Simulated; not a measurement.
**Photoemission of C(111) with OH on 50 % of the top atoms and H on the rest**

Wanted: the XPS lines and the band structure of C(111) with OH on 50 % of the top atoms and H on the rest.

Calculated with an electronic-structure code; DFT, PBE, plane-wave PAW, default files, scalar-relativistic.

Most raw output is cut from this account.

**1. The starting structure**

The cell holds 34 atoms: 8 H, 2 O and 24 C. Its edges and angles: a = 5.044 Å, b = 5.044 Å, c = 21.514 Å, α = 90.0°, β = 90.0°, γ = 60.0°. It derives from C. How the cell was made: terminated face; group: OH; share of top atoms: 0.5; rest: H; oxygen in back bonds: 0; lower face: H. Regions: ad, 6 atoms (2 O and 4 H); L1, 4 atoms (4 C); L2, 4 atoms (4 C); L3, 4 atoms (4 C); mid, 4 atoms (4 C); rest, 12 atoms (8 C and 4 H). Vacuum lies along c.

**2. Relaxing the atoms**

Levels and vacuum steps follow bond lengths, so the atoms are relaxed first. 12 atoms are held to stand for the bulk. A dipole correction cancels the field between unlike faces.

Contents of input.yaml:

```yaml
crystal:
  lattice:
    - [5.044499777, 0.0, 0.0]
    - [2.5222498885, 4.3686649563, 0.0]
    - [0.0, 0.0, 21.5136689229]
  atoms:
    - { symbol: H, position: [0.174447426, 0.0, 0.674625466] }
    - { symbol: H, position: [0.674447426, 0.0, 0.674625466] }
    - { symbol: O, position: [0.0, 0.0, 0.656032636] }
    - { symbol: O, position: [0.5, 0.0, 0.656032636] }
    - { symbol: H, position: [0.0, 0.5, 0.639763909] }
    - { symbol: H, position: [0.5, 0.5, 0.639763909] }
    - { symbol: C, position: [0.0, 0.0, 0.592352191] }
    - { symbol: C, position: [0.5, 0.0, 0.592352191] }
[... 22 atom lines left out ...]
    - { symbol: H, position: [0.0, 0.0, 0.325374534] }
    - { symbol: H, position: [0.5, 0.0, 0.325374534] }
    - { symbol: H, position: [0.0, 0.5, 0.325374534] }
    - { symbol: H, position: [0.5, 0.5, 0.325374534] }
kpoints:
  mp_grid: { grid: [6, 6, 1] }
scf:
  occupations: { method: fermi_dirac, width: 0.02 }
  n_extra_bands: 24
hamiltonian:
  xc: pbe
  pseudopotentials: { kind: paw }
output:
  forces: true
  write_potential: true
  volumetric_format: []
efield:
  axis: 3
  dipole_correction: true
relax:
  f_tol: 0.03
  max_steps: 70
  constraints: [{ sites: [22, 23, 24, 25, 26, 27, 28, 29, 30, 31, 32, 33] }]
```

On the command line:

```bash
> dft run input.yaml --threads 4 --pin off --max-ram 11264MiB --backend cpu --events-out ev --progress --plain --runs-dir out
```

It took 1.7 min on 4 threads of Arm Neoverse V1, shared host; peak memory 1.3 GiB.

The steps of the relaxation:

| step | energy less that of the first step (eV) | largest force component (eV/Å) |
| --- | --- | --- |
| 1 | 0.0000 | 3.5135 |
| 2 | -0.3713 | 1.1848 |
| 3 | -0.4667 | 0.3627 |
| 4 | -0.4751 | 0.0885 |
| 5 | -0.4757 | 0.0184 |

The run keeps the 2 symmetry operations that it works with, so distortions that break them were not tested.

The atoms that moved most (Å):

```
atom      dx      dy      dz  length
  O4  -0.054  -0.019   0.073   0.093
  O3  -0.054  -0.019   0.073   0.093
  H5   0.004  -0.008   0.061   0.062
  H6   0.004  -0.008   0.061   0.062
  H1   0.000   0.043   0.006   0.044
  H2   0.000   0.043   0.006   0.044
  C9   0.000  -0.006  -0.016   0.017
 C10   0.000  -0.006  -0.016   0.017
```

Numbers from this step:

| Item | Value |
| --- | --- |
| free energy | -7282.1750 eV |
| Fermi energy | 2.795 eV |
| symmetry operations | 2 |
| gap on the k-mesh | 2.843 eV |
| ionisation potential, upper face | 4.666 eV |
| upper vacuum level less the lowest empty level (Kohn–Sham affinity) | 1.823 eV |
| ionisation potential, lower face | 3.641 eV |

The relaxation ends 14 meV an atom lower, with a largest force component of 0.018 eV/Å on the free atoms.

**3. Bands by layer**

The main run: bands along the zone's path, each state's share in the top and middle regions, the DOS and the planar potential. The cell holds 4 small cells, so the bands are unfolded.

Contents of input.yaml:

```yaml
crystal:
  lattice:
    - [5.044499777, 0.0, 0.0]
    - [2.5222498885, 4.3686649563, 0.0]
    - [0.0, 0.0, 21.5136689229]
  atoms:
    - { symbol: H, position: [0.1695460215, 0.009906898, 0.6748940918] }
    - { symbol: H, position: [0.6695460215, 0.009906898, 0.6748940918] }
    - { symbol: O, position: [-0.00844508, -0.0043483089, 0.659443677] }
    - { symbol: O, position: [0.49155492, -0.0043483089, 0.659443677] }
    - { symbol: H, position: [0.0015923611, 0.4982337475, 0.6426036704] }
    - { symbol: H, position: [0.5015923611, 0.4982337475, 0.6426036704] }
    - { symbol: C, position: [6.69022e-05, -0.0002376919, 0.592436815] }
    - { symbol: C, position: [0.5000669022, -0.0002376919, 0.592436815] }
[... 22 atom lines left out ...]
    - { symbol: H, position: [0.0, 0.0, 0.325374534] }
    - { symbol: H, position: [0.5, 0.0, 0.325374534] }
    - { symbol: H, position: [0.0, 0.5, 0.325374534] }
    - { symbol: H, position: [0.5, 0.5, 0.325374534] }
kpoints:
  mp_grid: { grid: [6, 6, 1] }
scf:
  occupations: { method: fermi_dirac, width: 0.02 }
  n_extra_bands: 24
hamiltonian:
  xc: pbe
  pseudopotentials: { kind: paw }
output:
  forces: true
  write_potential: true
  volumetric_format: []
  dos:
    projected:
      site_lists:
        adsorbate: [2, 0, 3, 1, 4, 5]
        layer_1: [6, 7, 8, 9]
        layer_2: [10, 11, 12, 13]
        layer_3: [14, 15, 16, 17]
        middle: [18, 19, 20, 21]
        other_layers: [22, 23, 24, 25, 26, 27, 28, 29, 30, 31, 32, 33]
    de: 0.05
    e_range: [-30, 12]
    method: { smearing: { sigma: 0.12, scheme: gaussian } }
  eigenstates:
    kpoints:
      - [0.33333333, -0.33333333, 0.0]
      - [0.25, -0.375, 0.0]
      - [0.16666667, -0.41666667, 0.0]
      - [0.08333333, -0.45833333, 0.0]
      - [0.0, 0.5, 0.0]
      - [-0.08333333, 0.45833333, 0.0]
      # [... 29 more points ...]
      - [0.25, 0.5, 0.0]
      - [0.29166667, -0.41666667, 0.0]
    e_range: [-8.0, 6.0]
    unfold:
      supercell_matrix: [[2, 0, 0], [0, 2, 0], [0, 0, 1]]
      layers:
        axis: 3
        edges: [0.139446, 0.429018, 0.429118, 0.571368, 0.571468, 0.86082]
efield:
  axis: 3
  dipole_correction: true
```

Elapsed: 2.1 min, on 4 threads; peak memory 2 GiB; 8.3 min of CPU time.

Numbers from this step:

```
zero of energy                                 : valence-band maximum
share of occupied states in no projected shell : 0.0041 of the occupied states in the window
ionisation potential, lower face               : 3.642 eV
```

A(k,E), total over k along the path and E. Zero: valence-band maximum.

Ten even steps from '_' (0.01 eV⁻¹) to '@' (3.81 eV⁻¹), each cell a mean:
```
__..::--....--==++**++##@@%%==------====--==----::....::..__
....__..--..::--::====------==++====--::------==++--::......
__________::..----..::--==--::..--++==--::------..__________
____________::..::----......::----....--::__________________
______________--..::--========--..::::______________________
________________::::..::::::....--..________________________
__________________..----------::____________________________
____________________________________________________________
____________________________________________________________
____________________________________________________________
____________________________________________________________
____________________..==##**::______________________________
__________________::++--::::==--..__________________________
______________..--====##%%%%**==--::________________________
__........::::::====##++##**++##++====::::................__
..______..::::--==**==++--==**====--==++::..____________....
______..::..__======++::....--++==--::::==++++++--..________
____..::____========::......::--==++::--::::::::====--..____
::--::::::****++++==..______..--==++**--------::..::--==--::
##++==----========--::::::::::::------==++------==::::--++##
====::::====----::______________::::--..::==++++==++==--====
....::----::----..______________..::::::::----::====**==::..
```
Columns: k along the path (Å⁻¹) from 0 to 3.93; rows upwards: E (eV) from -6.28 to 6.88.

A(k,E), top over k along the path and E. Zero: valence-band maximum.

Ten even steps from '0' (0.00 eV⁻¹) to '9' (0.96 eV⁻¹), each cell a mean:
```
012222246667985333374344211210
210003711354445643552222321222
000000182013442117731122100000
000000028410001285001000000000
000000001796348920000000000000
000000000015873000000000000000
000000000000000000000000000000
000000000000000000000000000000
000000000000000000000000000000
000000000000000000000000000000
000000000000000000000000000000
000000000014652000000000000000
000000000243223310000000000000
000000023458997433100000000000
345554434484445864555555555443
421113344633334454442110011234
001121035665445544323444321000
101100346544444565352112232101
332236676542112556744443212333
555444554533443354356444532355
553345533111111123422577676445
223353342111111112344443456422
```
Columns: k along the path (Å⁻¹) from 0 to 3.93; rows upwards: E (eV) from -6.28 to 6.88.

A(k,E), middle over k along the path and E. Zero: valence-band maximum.

Ten even steps from '0' (0.00 eV⁻¹) to '9' (1.77 eV⁻¹), each cell a mean:
```
011100134446873100112221211100
000000000111112332111233531110
000000000000000002322344100000
000000000000000000011100000000
000000000000000000000000000000
000000000000000000000000000000
000000000000000000000000000000
000000000000000000000000000000
000000000000000000000000000000
000000000000000000000000000000
000000000000000000000000000000
000000000015762000000000000000
000000000253124310000000000000
000000013434444332000000000000
000001223456974544421000000000
000002123446357322452100000000
000120033251013441114555310000
001100433410001235111122343100
122125444400000324621111012321
653333234211111232255311111256
432232222000000021212555322333
011221131000000002111233444310
```
Columns: k along the path (Å⁻¹) from 0 to 3.93; rows upwards: E (eV) from -6.28 to 6.88.

A(k,E), bottom over k along the path and E. Zero: valence-band maximum.

Ten even steps from '_' (0.00 eV⁻¹) to '@' (1.35 eV⁻¹), each cell a mean:
```
....--++..__::::------++**++--::::::--====++++==::..::::::..
______::**::__::..::::......::--::::....**++====++==::..____
________::**..__::....::::::..__::::::==--::::::..__________
__________..##..__....______..::..__==**::__________________
____________..##--____..::....__..++++..____________________
______________..****..________--%%==________________________
__________________--%%%%####%%**..__________________________
______________________......________________________________
____________________________________________________________
____________________________________________________________
____________________________________________________________
____________________..==**++::______________________________
__________________..==--::::----..__________________________
______________..::==++@@@@@@##==::::________________________
____________....--==%%++++++**##**--::..____________________
__________....::==**----..::====----==++::__________________
______..::____====--::______..====--::::==++++==--..________
____..::____==------__________..----::==::::::--====--..____
..::--::::++++++++--__________..--====----==----::::--==--..
%%++==----==--==--::::::::::::::--==::--==------==--::--++%%
====::::==--::--..______________..::::....::--==--++==--====
__::------::--::__________________::::::::::::..::--**++::..
```
Columns: k along the path (Å⁻¹) from 0 to 3.93; rows upwards: E (eV) from -6.28 to 6.88.

Peaks of A(k,E) at the labelled points: for each region the eleven nearest the zero at most, each over 6 % of that point's highest, less those above the energy where the solved bands run out; weight and spread sum the levels within three half widths or 0.3 eV, so near peaks share levels. Peaks of the spectral function, the first 40 of 118 rows:

```csv
point,weight on,E (eV),A (1/eV),weight near the peak,rms spread of levels (eV)
K,total,-5.83,1.09,0.864,0.13
K,total,-5.55,2.379,0.864,0.13
K,total,-5.19,2.795,1.935,0.128
K,total,-4.93,4.536,2.693,0.195
K,total,-4.67,3.063,2.061,0.132
K,total,-4.17,0.997,0.306,0.108
K,total,-2.37,1.252,0.382,0
K,total,-1.73,0.692,0.204,0
K,total,5.91,1.105,0.338,0
K,top,-5.83,0.487,0.37,0.136
K,top,-5.55,0.896,0.37,0.136
K,top,-5.19,0.489,0.225,0.138
K,top,-4.91,0.53,0.474,0.22
K,top,-4.65,0.886,0.367,0.125
K,top,-4.17,0.537,0.189,0.11
K,top,-3.91,0.267,0.22,0.153
K,top,-2.37,1.09,0.336,0
K,top,-1.73,0.615,0.184,0
K,top,5.91,0.683,0.213,0
K,middle,-5.81,0.302,0.269,0.118
K,middle,-5.55,0.823,0.269,0.118
K,middle,-5.19,1.225,0.77,0.136
K,middle,-4.93,1.678,1.117,0.206
K,middle,-4.67,1.346,0.819,0.133
K,middle,-4.19,0.292,0.082,0.113
K,middle,-2.37,0.144,0.042,0
K,middle,5.91,0.354,0.109,0
K,bottom,-5.83,0.301,0.225,0.13
K,bottom,-5.55,0.659,0.225,0.13
K,bottom,-5.19,1.079,0.939,0.116
K,bottom,-4.93,2.329,1.1,0.16
K,bottom,-4.19,0.171,0.034,0.08
Γ,total,-3.77,0.715,0.399,0.137
Γ,total,-3.51,0.885,0.399,0.137
Γ,total,-2.89,1.051,0.506,0.143
Γ,total,-2.61,1.107,0.506,0.143
Γ,total,-1.97,6.279,1.923,0.012
Γ,total,-1.51,3.45,0.912,0
Γ,total,-0.99,6.26,1.917,0.012
Γ,total,-0.01,6.303,1.967,0.007
```

The DOS has structure finer than the step of the table below, so its rows give means over 1 eV, whole bins alone (the curve runs from -23.9 to 7.90 eV). Peaks (eV: height): total -6.1: 12.5, -4.9: 15.5, -1.9: 12.7, 6.2: 13.3; C 2p -6.1: 10.0, -4.9: 12.3, -3.7: 8.32, -3.0: 9.10; C 2s -15.9: 3.32, -15.5: 4.39, -14.6: 5.96, -13.5: 3.34; O 2p -8.5: 1.56, -3.7: 1.52, -2.4: 2.19, -1.9: 4.93; H 1s -4.9: 1.22, -4.4: 1.44, 5.7: 1.41, 6.2: 1.28.

DOS against E, zero at the valence-band maximum; means over each step; values in states/eV/cell:

```csv
E (eV),total,C 2p,C 2s,O 2p,H 1s,O 2s
-23,0,0,0,0,0,0
-22,1.74,0.197,0.309,0.0466,0.251,0.929
-21,2.12,0.248,0.263,0.0653,0.181,1.35
-20,1.19,0.240,0.772,0.00514,0.0336,0.129
-19,1.32,0.409,0.841,0.00195,0.0297,0.0315
-18,2.67,0.901,1.59,0.00697,0.0785,0.0666
-17,2.80,1.07,1.58,0.00953,0.0659,0.0493
-16,4.17,1.52,2.42,0.0239,0.118,0.0648
-15,4.54,1.69,2.59,0.0400,0.127,0.0602
-14,3.52,1.37,1.93,0.0439,0.111,0.0381
-13,3.22,1.39,1.57,0.0704,0.145,0.0313
-12,4.02,2.34,1.34,0.126,0.170,0.0183
-11,6.10,3.73,1.70,0.282,0.301,0.0380
-10,4.97,2.85,1.41,0.364,0.283,0.0231
-9,4.91,2.75,0.915,0.794,0.385,0.0323
-8,8.26,5.89,0.999,0.646,0.639,0.0336
-7,7.54,5.71,0.695,0.568,0.454,0.0734
-6,10.6,8.31,0.665,0.923,0.571,0.0907
-5,11.4,8.83,0.555,1.07,0.851,0.0704
-4,10.6,8.32,0.364,1.13,0.701,0.0556
-3,9.06,7.24,0.192,1.23,0.341,0.0292
-2,8.11,5.38,0.146,2.17,0.348,0.0118
-1,2.65,2.32,0.0508,0.184,0.0768,0.00332
0,0.449,0.435,3.5e-4,0.00987,2.0e-4,2.9e-4
1,0,0,0,0,0,0
2,0,0,0,0,1.5e-6,0
3,0.881,0.109,0.0400,9.8e-4,0.186,4.5e-4
4,2.13,0.259,0.126,0.0121,0.471,0.0667
5,4.12,0.790,0.471,0.0534,0.638,0.0971
6,10.0,3.15,1.53,0.196,0.972,0.123
7,11.9,4.76,1.47,0.167,0.747,0.0816
```

Simulated valence spectra by photon energy, shown to 13 eV, since a deeper line would dwarf them at some energies; the 100 % can be that line's tail at the edge; this run's widths, added to any smearing of the DOS itself: Gaussian 0.2 eV, Lorentzian 0.2 eV plus 0.08 an eV of depth. Intensity against binding energy, zero at the valence-band maximum; values in % of the maximum within 13 eV:

| binding energy (eV) | 21.2 eV | 40.8 eV | 1486.7 eV | 5414.7 eV | 8047.8 eV |
| --- | --- | --- | --- | --- | --- |
| -1.0 | 2.36 | 1.78 | 3.13 | 2.54 | 2.46 |
| -0.5 | 3.29 | 2.40 | 3.77 | 2.93 | 2.82 |
| 0.0 | 7.55 | 4.39 | 5.57 | 3.82 | 3.59 |
| 0.5 | 12.7 | 7.53 | 8.80 | 5.82 | 5.43 |
| 1.0 | 25.1 | 16.0 | 15.4 | 9.02 | 8.19 |
| 1.5 | 57.2 | 45.2 | 35.1 | 17.9 | 15.8 |
| 2.0 | 98.5 | 98.2 | 66.3 | 29.5 | 24.8 |
| 2.5 | 82.4 | 71.0 | 57.7 | 30.4 | 26.9 |
| 3.0 | 81.3 | 60.4 | 56.5 | 32.8 | 29.7 |
| 3.5 | 75.9 | 54.0 | 58.5 | 37.4 | 34.6 |
| 4.0 | 84.2 | 56.4 | 68.4 | 47.0 | 44.1 |
| 4.5 | 92.4 | 59.3 | 78.8 | 57.0 | 54.0 |
| 5.0 | 87.7 | 54.9 | 79.3 | 59.5 | 56.8 |
| 5.5 | 80.2 | 51.9 | 81.3 | 62.7 | 60.2 |
| 6.0 | 77.3 | 48.0 | 84.0 | 67.5 | 65.2 |
| 6.5 | 64.9 | 41.2 | 77.2 | 63.5 | 61.6 |
| 7.0 | 58.1 | 35.7 | 76.7 | 65.7 | 64.2 |
| 7.5 | 58.1 | 34.5 | 78.0 | 68.4 | 67.0 |
| 8.0 | 56.0 | 35.4 | 77.3 | 68.0 | 66.7 |
| 8.5 | 52.5 | 38.5 | 78.4 | 68.4 | 67.1 |
| 9.0 | 41.4 | 32.0 | 73.5 | 66.3 | 65.4 |
| 9.5 | 33.0 | 24.7 | 72.0 | 67.9 | 67.4 |
| 10.0 | 31.7 | 22.2 | 85.0 | 83.2 | 83.0 |
| 10.5 | 31.8 | 22.1 | 97.4 | 96.6 | 96.6 |
| 11.0 | 25.3 | 19.6 | 99.8 | 99.9 | 99.9 |
| 11.5 | - | 16.0 | 93.6 | 94.5 | 94.6 |
| 12.0 | - | 12.7 | 84.4 | 86.1 | 86.3 |
| 12.5 | - | 10.4 | 83.9 | 86.8 | 87.1 |

[end of part 1 of 2]

[Logs are printed without paths, hosts, clocks, repeated set-up lines and the standing remarks that a program may print on its own settings, such as how far it seeks lower states.]

[Hosts, paths, dates, database ids (printed as entryN), source tags and the programs' standing remarks are cut or masked in the printed files.]

[Maps of the electrostatic potential energy from the program leave out the sawtooth potential of an applied field or a dipole correction, so their vacuum need not be flat; work functions include it.]
